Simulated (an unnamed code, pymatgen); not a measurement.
## MgMn2Al2: diffraction from a script

Aim: the powder lines of MgMn2Al2, from the structure by a short script. The structure is made up (other elements in a known structure type) and was relaxed with DFT (PBE) in that symmetry; it need not be stable.

Library: pymatgen 2026.9.24; kinematic powder X-ray diffraction, neutral independent atoms without anomalous dispersion, Lorentz-polarisation factor of an unpolarised beam without monochromator. For the neutron runs: kinematic powder neutron diffraction, constant wavelength, bound coherent scattering lengths of natural elements, Lorentz factor 1/(sin² θ cos θ), nuclear scattering alone.

## Run 1: Cr Kα (mean) X-rays, λ = 2.291 Å

sample.cif:

```cif
data_sample
_cell_length_a 3.86431
_cell_length_b 3.86431
_cell_length_c 11.49542
_cell_angle_alpha 90.0000
_cell_angle_beta 90.0000
_cell_angle_gamma 90.0000
_space_group_name_H-M_alt 'I4/mmm'
_space_group_IT_number 139
loop_
_space_group_symop_operation_xyz
  'x,y,z'
  '-x,-y,-z'
  '-y,x,z'
  'y,-x,-z'
  '-x,-y,z'
  'x,y,-z'
  'y,-x,z'
  '-y,x,-z'
  'x,-y,-z'
  '-x,y,z'
  '-y,-x,-z'
  'y,x,z'
  '-x,y,-z'
  'x,-y,z'
  'y,x,-z'
  '-y,-x,z'
  'x+1/2,y+1/2,z+1/2'
  '-x+1/2,-y+1/2,-z+1/2'
  '-y+1/2,x+1/2,z+1/2'
  'y+1/2,-x+1/2,-z+1/2'
  '-x+1/2,-y+1/2,z+1/2'
  'x+1/2,y+1/2,-z+1/2'
  'y+1/2,-x+1/2,z+1/2'
  '-y+1/2,x+1/2,-z+1/2'
  'x+1/2,-y+1/2,-z+1/2'
  '-x+1/2,y+1/2,z+1/2'
  '-y+1/2,-x+1/2,-z+1/2'
  'y+1/2,x+1/2,z+1/2'
  '-x+1/2,y+1/2,-z+1/2'
  'x+1/2,-y+1/2,z+1/2'
  'y+1/2,x+1/2,-z+1/2'
  '-y+1/2,-x+1/2,z+1/2'
loop_
_atom_site_label
_atom_site_type_symbol
_atom_site_fract_x
_atom_site_fract_y
_atom_site_fract_z
_atom_site_occupancy
  Mn1 Mn 0.000000 0.500000 0.250000 1
  Al1 Al 0.500000 0.500000 0.11091 1
  Mg1 Mg 0.000000 0.000000 0.000000 1
```

run.py:

```python
from pymatgen.analysis.diffraction.xrd import XRDCalculator
from pymatgen.core import Structure

s = Structure.from_file("sample.cif")
print(s.composition.formula, "|", len(s), "sites | density %.3f g/cm^3" % s.density)
calc = XRDCalculator(wavelength="CrKa", debye_waller_factors={"Mn": 0.93, "Al": 1.04, "Mg": 0.9})
pat = calc.get_pattern(s, two_theta_range=(10, 80))
print("2theta      d       I   hkl x multiplicity")
for tt, d, i, hkls in zip(pat.x, pat.d_hkls, pat.y, pat.hkls):
    if i >= 2:
        print("%7.3f %7.4f %7.2f  " % (tt, d, i) + " ".join("(" + " ".join(map(str, h["hkl"])) + ")x%d" % h["multiplicity"] for h in hkls))
```

```console
$ python run.py
```

```text
Mg2 Mn4 Al4 | 10 sites | density 3.640 g/cm^3
2theta      d       I   hkl x multiplicity
 22.992  5.7477   72.15  (0 0 2)x2
 36.448  3.6629    4.00  (1 0 1)x8
 46.981  2.8739   14.37  (0 0 4)x2
 49.570  2.7325    3.42  (1 1 0)x4
 49.795  2.7209   17.44  (1 0 3)x8
 55.314  2.4678  100.00  (1 1 2)x8
 70.685  1.9802   40.23  (1 1 4)x8
 70.867  1.9758   12.70  (1 0 5)x8
 72.721  1.9322   36.58  (2 0 0)x4
 73.438  1.9159    6.17  (0 0 6)x2
 77.432  1.8314    9.55  (2 0 2)x8
```

It took 1.5 s on 4 threads of Arm Neoverse V1 (shared host), peak memory 0.17 GiB.

11 lines are printed; the strongest is 112 at 55.31° (d = 2.468 Å).

## Run 2: neutrons of λ = 1.622 Å

Contents of POSCAR:

```
sample
1.0
    3.8643128700     0.0000000000     0.0000000000
    0.0000000000     3.8643128700     0.0000000000
    0.0000000000     0.0000000000    11.4954232700
Mn Al Mg
4 4 2
Direct
0.00000000 0.50000000 0.25000000
0.50000000 0.00000000 0.25000000
0.50000000 0.00000000 0.75000000
0.00000000 0.50000000 0.75000000
0.50000000 0.50000000 0.11091000
0.00000000 0.00000000 0.38909000
0.00000000 0.00000000 0.61091000
0.50000000 0.50000000 0.88909000
0.00000000 0.00000000 0.00000000
0.50000000 0.50000000 0.50000000
```

Contents of run.py:

```python
from pymatgen.analysis.diffraction.neutron import NDCalculator
from pymatgen.core import Structure

s = Structure.from_file("POSCAR")
print(s.composition.formula, "|", len(s), "sites | density %.3f g/cm^3" % s.density)
calc = NDCalculator(wavelength=1.622, debye_waller_factors={"Mn": 1.07, "Al": 1.57, "Mg": 1.38})
pat = calc.get_pattern(s, two_theta_range=(10, 80))
print("2theta      d       I   hkl x multiplicity")
for tt, d, i, hkls in zip(pat.x, pat.d_hkls, pat.y, pat.hkls):
    if i >= 0.1:
        print("%7.3f %7.4f %7.2f  " % (tt, d, i) + " ".join("(" + " ".join(map(str, h["hkl"])) + ")x%d" % h["multiplicity"] for h in hkls))
```

```console
$ python run.py
```

```text
Mg2 Mn4 Al4 | 10 sites | density 3.640 g/cm^3
2theta      d       I   hkl x multiplicity
 16.223  5.7477  100.00  (0 0 2)x2
 32.783  2.8739    9.03  (0 0 4)x2
 34.531  2.7325   86.16  (1 1 0)x4
 34.682  2.7209   33.69  (1 0 3)x8
 38.372  2.4678    0.34  (1 1 2)x8
 48.352  1.9802    9.69  (1 1 4)x8
 48.467  1.9758   30.87  (1 0 5)x8
 49.636  1.9322    2.21  (2 0 0)x4
 50.086  1.9159    4.73  (0 0 6)x2
 52.568  1.8314   38.03  (2 0 2)x8
 60.767  1.6035   10.58  (2 0 4)x8
 61.968  1.5754   20.70  (2 1 3)x16
 62.260  1.5687    4.44  (1 1 6)x8
 64.904  1.5114    2.25  (1 0 7)x8
 68.721  1.4369    0.21  (0 0 8)x2
 71.899  1.3814   27.87  (2 1 5)x16
 72.826  1.3662    0.93  (2 2 0)x4
 73.185  1.3605    9.34  (2 0 6)x8
 75.199  1.3292   19.23  (2 2 2)x8
 79.238  1.2718   28.36  (1 1 8)x8
```

Time and hardware: 1.6 s on 4 threads of Arm Neoverse V1, with other jobs on the host, peak memory 0.17 GiB.

20 lines are printed; the strongest is 002 at 16.22° (d = 5.748 Å).

## Run 3: Cu Kα1 X-rays, λ = 1.54056 Å

Contents of run.py:

```python
from pymatgen.analysis.diffraction.xrd import XRDCalculator
from pymatgen.core import Structure

s = Structure.from_file("POSCAR")
print(s.composition.formula, "|", len(s), "sites | density %.3f g/cm^3" % s.density)
calc = XRDCalculator(wavelength="CuKa1")
pat = calc.get_pattern(s, two_theta_range=(10, 90))
from math import pi
print("  2theta        Q        d        I  hkl")
for tt, d, i, hkls in zip(pat.x, pat.d_hkls, pat.y, pat.hkls):
    if i >= 0.1:
        print(f"{tt:8.3f} {2 * pi / d:8.4f} {d:8.4f} {i:8.2f}  " + " ".join("(" + " ".join(map(str, h["hkl"])) + ")x%d" % h["multiplicity"] for h in hkls))
```

```console
$ python run.py
```

```text
Mg2 Mn4 Al4 | 10 sites | density 3.640 g/cm^3
  2theta        Q        d        I  hkl
  15.403   1.0932   5.7477    60.30  (0 0 2)x2
  24.279   1.7154   3.6629     3.61  (1 0 1)x8
  31.094   2.1863   2.8739    13.60  (0 0 4)x2
  32.747   2.2994   2.7325     3.27  (1 1 0)x4
  32.890   2.3092   2.7209    16.91  (1 0 3)x8
  36.376   2.5461   2.4678   100.00  (1 1 2)x8
  45.782   3.1729   1.9802    43.14  (1 1 4)x8
  45.890   3.1800   1.9758    13.65  (1 0 5)x8
  46.989   3.2519   1.9322    39.24  (2 0 0)x4
  47.412   3.2795   1.9159     6.62  (0 0 6)x2
  49.743   3.4307   1.8314    10.18  (2 0 2)x8
  53.581   3.6766   1.7090     0.73  (2 1 1)x16
  57.421   3.9185   1.6035     8.06  (2 0 4)x8
  58.544   3.9884   1.5754     6.09  (2 1 3)x16
  58.816   4.0053   1.5687    12.22  (1 1 6)x8
  61.281   4.1572   1.5114     0.26  (1 0 7)x8
  64.832   4.3727   1.4369     6.06  (0 0 8)x2
  67.780   4.5483   1.3814     8.27  (2 1 5)x16
  68.637   4.5989   1.3662    11.69  (2 2 0)x4
  68.970   4.6184   1.3605     7.83  (2 0 6)x8
  70.831   4.7270   1.3292     3.09  (2 2 2)x8
  73.989   4.9084   1.2801     0.15  (3 0 1)x8
  74.553   4.9404   1.2718     0.79  (1 1 8)x8
  77.256   5.0921   1.2339     2.95  (2 2 4)x8
  78.151   5.1417   1.2220     0.29  (3 1 0)x8
  78.230   5.1461   1.2210     1.25  (3 0 3)x8
  78.863   5.1810   1.2127     0.40  (1 0 9)x8
  80.246   5.2566   1.1953    16.67  (3 1 2)x16
  80.639   5.2780   1.1904     0.21  (2 1 7)x16
  83.834   5.4493   1.1530    11.20  (2 0 8)x8
  84.146   5.4658   1.1495     0.13  (0 0 10)x2
  86.465   5.5872   1.1246    12.23  (3 1 4)x16
[... 2 lines left out ...]
```

It took 1.6 s on 4 threads of Arm Neoverse V1, with other jobs on the host, peak memory 0.2 GiB.

34 lines are printed; the strongest is 112 at 36.38° (d = 2.468 Å).

**Reading.** The cell of run 1 is tetragonal, I4/mmm. All indices obey h+k+l=2n, so the lattice is body-centred (I). The space group sets no further condition on zones or rows. Absences alone leave I4, I-4, I4/m, I422, I4mm, I-4m2, I-42m and I4/mmm; intensities must choose among them.

[Logs are printed without paths, hosts, clocks, repeated set-up lines and the standing remarks that a program may print on its own settings, such as how far it seeks lower states.]

[A formula made up here can match a known compound.]
